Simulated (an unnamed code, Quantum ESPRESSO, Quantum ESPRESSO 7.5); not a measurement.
## vacuum gap of 7.0 Å between two Au(111) faces: ballistic transmission

Wanted: the transmission near the Fermi level and the conductance of this junction: vacuum gap of 7.0 Å between two Au(111) faces.

Program: Quantum ESPRESSO 7.5. Level of theory: plane-wave DFT, PBE, JTH PAW pseudopotentials (cross-check by the unnamed code with PAW datasets). Results are calculated unless marked as measured.

## 1. Set-up

The cell holds 12 atoms: 12 Au. Cell: a = 2.949 Å, b = 2.949 Å, c = 33.483 Å, α = 90.0°, β = 90.0°, γ = 60.0°. It derives from Au. Regions: left lead, 6 atoms (6 Au); right lead, 6 atoms (6 Au). The structure is stacked along c, and the current runs across the ab planes.

## 2. Self-consistent run

One periodic cell holds a stretch of lead, the junction and more lead; the atoms stay as built.

scf.in reads:

```
&control
  prefix = 'scf'
  outdir = './out'
  pseudo_dir = './pseudo'
  calculation = 'scf'
  tprnfor = .true.
/
&system
  ibrav = 0
  nat = 12
  ntyp = 1
  ecutwfc = 45
  ecutrho = 360
  occupations = 'smearing'
  smearing = 'mv'
  degauss = 0.01
/
&electrons
  conv_thr = 1e-07
  mixing_beta = 0.25
  electron_maxstep = 120
  mixing_mode = 'local-TF'
/
ATOMIC_SPECIES
  Au  196.9666  Au.GGA_PBE-JTH.UPF
CELL_PARAMETERS angstrom
  2.94863527754790 0.00000000000000 0.00000000000000
  1.47431763877395 2.55359305685146 0.00000000000000
  0.00000000000000 0.00000000000000 33.48305684772814
ATOMIC_POSITIONS crystal
  Au  0.000000000000 0.000000000000 0.000000000000
  Au  0.333333333000 0.333333333000 0.071903549114
  Au  0.666666667000 0.666666667000 0.143807098227
  Au  0.000000000000 0.000000000000 0.215710647341
  Au  0.333333333000 0.333333333000 0.287614196454
  Au  0.666666667000 0.666666667000 0.359517745568
  Au  0.000000000000 0.000000000000 0.568578705319
  Au  0.333333333000 0.333333333000 0.640482254432
  Au  0.666666667000 0.666666667000 0.712385803546
  Au  0.000000000000 0.000000000000 0.784289352659
  Au  0.333333333000 0.333333333000 0.856192901773
  Au  0.666666667000 0.666666667000 0.928096450886
K_POINTS automatic
  9 9 1 0 0 0
```

Launch:

```
$ OMP_NUM_THREADS=1 mpirun -n 4 pw.x -nk 4 -in scf.in > scf.out
```

What it wrote:

```text
Program PWSCF v.7.5 starts
[citation notice left out]

     Parallel version (MPI & OpenMP), running on       4 processor cores
     Number of MPI processes:                 4
     Threads/MPI process:                     1

     MPI processes distributed on     1 nodes
[...]
Current dimensions of program PWSCF are:
     Max number of different atomic species (ntypx) = 10
     Max number of k-points (npk) =  40000
     Max angular momentum in pseudopotentials (lmaxx) =  4
     file Au.GGA_PBE-JTH.UPF: wavefunction(s)  6S 0S 6P 0P 5D 0D renormalized
     Message from routine setup:
     using ibrav=0 with symmetry is DISCOURAGED, use correct ibrav instead

     K-points division:     npool     =       4
     Subspace diagonalization in iterative solution of the eigenvalue problem:
     a serial algorithm will be used

     G-vector sticks info
     --------------------
     sticks:   dense  smooth     PW     G-vecs:    dense   smooth      PW
     Sum         769     379    121               196379    69385   12115

     Using Slab Decomposition

     bravais-lattice index     =            0
     lattice parameter (alat)  =       5.5721  a.u.
     unit-cell volume          =    1701.3531 (a.u.)^3
     number of atoms/cell      =           12
     number of atomic types    =            1
     number of electrons       =       132.00
     number of Kohn-Sham states=           79
     kinetic-energy cutoff     =      45.0000  Ry
     charge density cutoff     =     360.0000  Ry
     scf convergence threshold =      1.0E-07
     mixing beta               =       0.2500
     number of iterations used =            8  local-TF  mixing
     Exchange-correlation= SLA PW PBX PBC
                           (   1   4   3   4   0   0   0)

     celldm(1)=   5.572113  celldm(2)=   0.000000  celldm(3)=   0.000000
     celldm(4)=   0.000000  celldm(5)=   0.000000  celldm(6)=   0.000000

     crystal axes: (cart. coord. in units of alat)
               a(1) = (   1.000000   0.000000   0.000000 )
               a(2) = (   0.500000   0.866025   0.000000 )
               a(3) = (   0.000000   0.000000  11.355442 )

     reciprocal axes: (cart. coord. in units 2 pi/alat)
               b(1) = (  1.000000 -0.577350  0.000000 )
               b(2) = (  0.000000  1.154701  0.000000 )
               b(3) = (  0.000000  0.000000  0.088064 )

     PseudoPot. # 1 for Au read from file:
     ./pseudo/Au.GGA_PBE-JTH.UPF
     Pseudo is Projector augmented-wave + core cor, Zval = 11.0
     Generated using ATOMPAW code
     Shape of augmentation charge: SINC**2
     Using radial grid of 1127 points,  6 beta functions with:
                l(1) =   0
                l(2) =   0
                l(3) =   1
                l(4) =   1
                l(5) =   2
                l(6) =   2
     Q(r) pseudized with 0 coefficients

     atomic species   valence    mass     pseudopotential
     Au               11.00   196.96660     Au( 1.00)

      6 Sym. Ops. (no inversion) found

   Cartesian axes

     site n.     atom                  positions (alat units)
         1        Au     tau(   1) = (   0.0000000   0.0000000   0.0000000  )
         2        Au     tau(   2) = (   0.5000000   0.2886751   0.8164966  )
         3        Au     tau(   3) = (   1.0000000   0.5773503   1.6329932  )
         4        Au     tau(   4) = (   0.0000000   0.0000000   2.4494897  )
         5        Au     tau(   5) = (   0.5000000   0.2886751   3.2659863  )
         6        Au     tau(   6) = (   1.0000000   0.5773503   4.0824829  )
         7        Au     tau(   7) = (   0.0000000   0.0000000   6.4564625  )
         8        Au     tau(   8) = (   0.5000000   0.2886751   7.2729591  )
         9        Au     tau(   9) = (   1.0000000   0.5773503   8.0894557  )
        10        Au     tau(  10) = (   0.0000000   0.0000000   8.9059522  )
        11        Au     tau(  11) = (   0.5000000   0.2886751   9.7224488  )
        12        Au     tau(  12) = (   1.0000000   0.5773503  10.5389454  )

     number of k points=    12  Marzari-Vanderbilt smearing, width (Ry)=  0.0100
                       cart. coord. in units 2pi/alat
        k(    1) = (   0.0000000   0.0000000   0.0000000), wk =   0.0246914
        k(    2) = (   0.0000000   0.1283001   0.0000000), wk =   0.1481481
        k(    3) = (   0.0000000   0.2566001   0.0000000), wk =   0.1481481
        k(    4) = (   0.0000000   0.3849002   0.0000000), wk =   0.1481481
        k(    5) = (   0.0000000   0.5132002   0.0000000), wk =   0.1481481
        k(    6) = (   0.1111111   0.1924501   0.0000000), wk =   0.1481481
        k(    7) = (   0.1111111   0.3207501   0.0000000), wk =   0.2962963
        k(    8) = (   0.1111111   0.4490502   0.0000000), wk =   0.2962963
        k(    9) = (   0.1111111  -0.5773503   0.0000000), wk =   0.1481481
        k(   10) = (   0.2222222   0.3849002   0.0000000), wk =   0.1481481
        k(   11) = (   0.2222222  -0.6415003   0.0000000), wk =   0.2962963
        k(   12) = (   0.3333333  -0.5773503   0.0000000), wk =   0.0493827

     Dense  grid:   196379 G-vectors     FFT dimensions: (  36,  36, 384)

     Smooth grid:    69385 G-vectors     FFT dimensions: (  24,  24, 288)

     Estimated max dynamical RAM per process >     353.14 MB

     Estimated total dynamical RAM >       1.24 GB

     Initial potential from superposition of free atoms

     starting charge     131.9987, renormalised to     132.0000
     Starting wfcs are  216 randomized atomic wfcs
     Checking if some PAW data can be deallocated...

     total cpu time spent up to now is        5.6 secs

     per-process dynamical memory:   153.2 Mb

     Self-consistent Calculation

     iteration #  1     ecut=    45.00 Ry     beta= 0.25
     Davidson diagonalization with overlap
     ethr =  1.00E-02,  avg # of iterations =  3.2

     Threshold (ethr) on eigenvalues was too large:
     Diagonalizing with lowered threshold

     Davidson diagonalization with overlap
     ethr =  5.06E-04,  avg # of iterations =  5.2

     total cpu time spent up to now is       17.2 secs

     total energy              =   -9301.71834069 Ry
     estimated scf accuracy    <       0.75963274 Ry

     iteration #  2     ecut=    45.00 Ry     beta= 0.25
[...]
negative rho (up, down):  1.252E-03 0.000E+00

[...]
total energy              =   -9301.54955136 Ry
     estimated scf accuracy    <       0.45421389 Ry

     iteration #  3     ecut=    45.00 Ry     beta= 0.25
[...]
negative rho (up, down):  9.007E-04 0.000E+00

[...]
estimated scf accuracy    <       0.00000663 Ry

     iteration # 15     ecut=    45.00 Ry     beta= 0.25
[...]
total energy              =   -9301.65182264 Ry
     estimated scf accuracy    <       0.00000087 Ry

     iteration # 16     ecut=    45.00 Ry     beta= 0.25
[...]
total energy              =   -9301.65182420 Ry
     estimated scf accuracy    <       0.00000131 Ry

     iteration # 17     ecut=    45.00 Ry     beta= 0.25
[...]
total energy              =   -9301.65182401 Ry
     estimated scf accuracy    <       0.00000048 Ry

     iteration # 18     ecut=    45.00 Ry     beta= 0.25
[...]
total energy              =   -9301.65182356 Ry
     estimated scf accuracy    <       0.00000029 Ry

     iteration # 19     ecut=    45.00 Ry     beta= 0.25
[...]
End of self-consistent calculation

          k = 0.0000 0.0000 0.0000 (  8565 PWs)   bands (ev):

     2.7380   2.9233   3.2051   3.5626   3.9697   4.3855   4.7424   4.9893
     5.0989   5.1254   5.3848   5.3851   7.3683   7.3720   7.4660   7.4831
     7.5116   7.5116   7.5495   7.5495   7.5526   7.5645   7.5645   7.6193
     7.6193   7.6368   7.6368   7.6838   7.6996   7.6996   7.7205   7.7205
     7.7623   7.7623   7.8180   7.8180   7.8292   7.8292   7.8779   8.1827
     8.1827   8.1829   8.1829   8.2450   8.8390   8.8520   8.8520   8.8562
     8.8562   8.8862   8.8862   8.9425   8.9425   9.0394   9.0394   9.1648
     9.1648   9.3201   9.3201   9.5022   9.5022   9.6336   9.6899   9.6899
     9.8553   9.8553  10.0026  10.0026  10.0163  10.0163  10.5147  11.8065
    11.8629  15.2052  16.0296  17.3965  17.6181  19.7360  20.1015

          k = 0.0000 0.1283 0.0000 (  8573 PWs)   bands (ev):

     3.0942   3.2755   3.5515   3.9027   4.3048   4.7194   5.0749   5.3106
     5.4003   5.4168   5.6954   5.6955   7.0840   7.1784   7.2140   7.3073
     7.3463   7.3631   7.4091   7.4302   7.4924   7.5442   7.6246   7.6751
     7.6883   7.7254   7.7351   7.7578   7.7619   7.7789   7.8165   7.8371
     7.8487   7.8699   7.8781   7.9280   7.9666   7.9721   8.0209   8.0383
     8.0754   8.1221   8.2492   8.3585   8.3628   8.5553   8.5879   8.6021
     8.7237   8.7410   8.8388   8.8607   8.8775   8.9865   8.9880   9.0775
     9.1480   9.1889   9.3228   9.3348   9.4707   9.5139   9.6453   9.7030
     9.8714   9.9174  10.0151  10.0313  10.3234  10.8867  11.6052  12.5892
    12.8438  15.3151  16.1924  17.6590  17.8022  19.9605  20.3062

          k = 0.0000 0.2566 0.0000 (  8634 PWs)   bands (ev):

     4.0521   4.2100   4.4482   4.7491   5.0918   5.4480   5.7425   5.8944
     5.9951   6.1074   6.3349   6.3427   6.5480   6.6892   6.8503   6.9822
     7.0451   7.0567   7.1391   7.1936   7.2583   7.3465   7.3641   7.5496
     7.7062   7.7328   7.8001   7.8243   7.8267   7.8542   7.8960   7.9287
     7.9628   7.9727   8.0468   8.0768   8.1328   8.2478   8.2758   8.3190
     8.3785   8.3863   8.4402   8.4516   8.5295   8.5681   8.6008   8.6293
     8.6775   8.7226   8.8004   8.8833   8.9254   9.0350   9.0730   9.1318
     9.2188   9.2991   9.3315   9.3901   9.5361   9.6833   9.7239   9.9014
    10.0421  10.0660  10.1351  10.6630  11.2725  11.9870  12.7928  13.7673
    14.6737  15.9385  16.8266  18.2737  18.5828  20.5189  20.7833

          k = 0.0000 0.3849 0.0000 (  8654 PWs)   bands (ev):

     4.9989   5.1302   5.3102   5.4842   5.5777   5.6655   5.7677   5.8858
     6.0113   6.0454   6.1366   6.1965   6.2973   6.4199   6.4843   6.5507
     6.7431   6.9747   7.1583   7.3002   7.4658   7.5968   7.6293   7.6639
     7.6959   7.7106   7.8055   7.8197   7.8681   7.9682   7.9801   8.1015
     8.1706   8.2323   8.2833   8.3971   8.5208   8.6324   8.7831   8.8526
     8.9875   9.0390   9.1158   9.1824   9.1917   9.3117   9.3194   9.3699
     9.3800   9.4031   9.4178   9.4495   9.4941   9.5289   9.5333   9.5983
     9.6289   9.6442   9.6720   9.7498   9.8399   9.8663   9.9574  10.0924
    10.1200  10.1905  10.8541  11.5794  12.3436  13.1407  13.9453  14.7770
    16.3737  17.0869  17.8754  18.0090  18.2277  18.4964  18.7783

          k = 0.0000 0.5132 0.0000 (  8688 PWs)   bands (ev):

     5.1757   5.3157   5.4583   5.5152   5.5594   5.6912   5.7333   5.7416
     5.8180   5.8504   5.8947   5.9731   6.0140   6.2216   6.3180   6.3506
     6.5475   6.8495   7.0989   7.2663   7.3845   7.4719   7.5570   7.5951
     7.6120   7.6760   7.8467   7.8548   8.0500   8.0815   8.2204   8.3437
     8.4432   8.6323   8.6659   8.9223   8.9339   9.1403   9.2367   9.4192
     9.5149   9.5848   9.7363   9.8150   9.8715   9.8828   9.8942   9.9117
     9.9254   9.9358   9.9584   9.9947  10.0268  10.0618  10.1106  10.1128
    10.1741  10.2025  10.4410  10.4413  10.6979  11.0530  11.3449  11.5160
    11.6192  11.8521  12.3268  12.9848  13.6944  14.2715  14.4508  14.5252
    14.7888  15.0976  15.4513  15.7645  16.0971  16.5055  16.8700

          k = 0.1111 0.1925 0.0000 (  8614 PWs)   bands (ev):

     3.7632   3.9315   4.1873   4.5138   4.8911   5.2902   5.6404   5.8568
     5.9112   5.9142   6.2138   6.2143   6.8411   6.8488   6.9876   6.9922
     7.0628   7.1326   7.1497   7.1575   7.2413   7.2606   7.3868   7.3976
     7.5426   7.6463   7.6861   7.7925   7.8462   7.8579   7.8851   7.9022
     7.9207   7.9948   8.0073   8.0297   8.0766   8.1257   8.1766   8.2528
     8.2553   8.3291   8.4030   8.4336   8.4778   8.5857   8.5991   8.6075
     8.6173   8.7158   8.7160   8.7217   8.9381   9.0153   9.0664   9.0977
     9.1644   9.2668   9.2834   9.3934   9.5085   9.5870   9.7469   9.7949
     9.9122   9.9224  10.1071  10.5234  11.0404  11.7137  12.5045  13.4922
    14.1732  15.7004  16.5861  18.1950  18.1982  20.3860  20.6835

[...]
the Fermi energy is    11.9587 ev

!    total energy              =   -9301.65182378 Ry
     total all-electron energy =     -9301.651824 Ry
     estimated scf accuracy    <       0.00000001 Ry
     smearing contrib. (-TS)   =      -0.00030914 Ry
     internal energy E=F+TS    =   -9301.65151464 Ry

     The total energy is F=E-TS. E is the sum of the following terms:
     one-electron contribution =   -1523.13346320 Ry
     hartree contribution      =     911.51123114 Ry
     xc contribution           =    -133.57630203 Ry
     ewald contribution        =      -1.44074253 Ry
     one-center paw contrib.   =   -8555.01223803 Ry

     convergence has been achieved in  19 iterations

     Forces acting on atoms (cartesian axes, Ry/au):

     atom    1 type  1   force =     0.00000000    0.00000000    0.00290717
     atom    2 type  1   force =     0.00000000    0.00000000   -0.00202947
     atom    3 type  1   force =     0.00000000    0.00000000    0.00185346
     atom    4 type  1   force =     0.00000000    0.00000000    0.00046343
     atom    5 type  1   force =     0.00000000    0.00000000   -0.00147152
     atom    6 type  1   force =     0.00000000    0.00000000   -0.00142953
     atom    7 type  1   force =     0.00000000    0.00000000    0.00140423
     atom    8 type  1   force =     0.00000000    0.00000000    0.00149837
     atom    9 type  1   force =     0.00000000    0.00000000   -0.00045140
     atom   10 type  1   force =     0.00000000    0.00000000   -0.00187507
     atom   11 type  1   force =     0.00000000    0.00000000    0.00199030
     atom   12 type  1   force =     0.00000000    0.00000000   -0.00285998

     Total force =     0.006364     Total SCF correction =     0.000500

[...]
=------------------------------------------------------------------------------=
   JOB DONE.
=------------------------------------------------------------------------------=
```

Wall time 3 min (4 MPI ranks of Arm Neoverse V2, shared host); peak memory 1.3 GiB.

This step gave:

| Property | Result |
| --- | --- |
| free energy | -126555.4203 eV |
| Fermi energy | 11.96 eV |

The program's own clock; routines nest. Time by routine:

```csv
routine,wall time (s),calls
PWSCF,179.5,1
electrons,172.5,1
c_bands,141.3,20
cegterg,127,60
h_psi,71.99,368
fftw,47.08,41934
vloc_psi,46.3,368
calbec,16.43,440
sum_band,13.28,20
s_psi,12.65,368
add_vuspsi,12.64,368
h_psi:calbec,12.63,368
PAW_pot,7.89,20
init_run,5.51,1
```

The run needed 19 iterations to bring the estimated error under 1e-07 Ry; the largest force on any atom, held or free, is 0.07 eV/Å.

[end of part 1 of 3]

[Logs are printed without paths, hosts, clocks, repeated set-up lines and the standing remarks that a program may print on its own settings, such as how far it seeks lower states.]

[Hosts, paths, dates, database ids (printed as entryN), source tags and the programs' standing remarks are cut or masked in the printed files.]

[Maps of the electrostatic potential energy from the unnamed code leave out the sawtooth potential of an applied field or a dipole correction, so their vacuum need not be flat; planar profiles and work functions include it.]
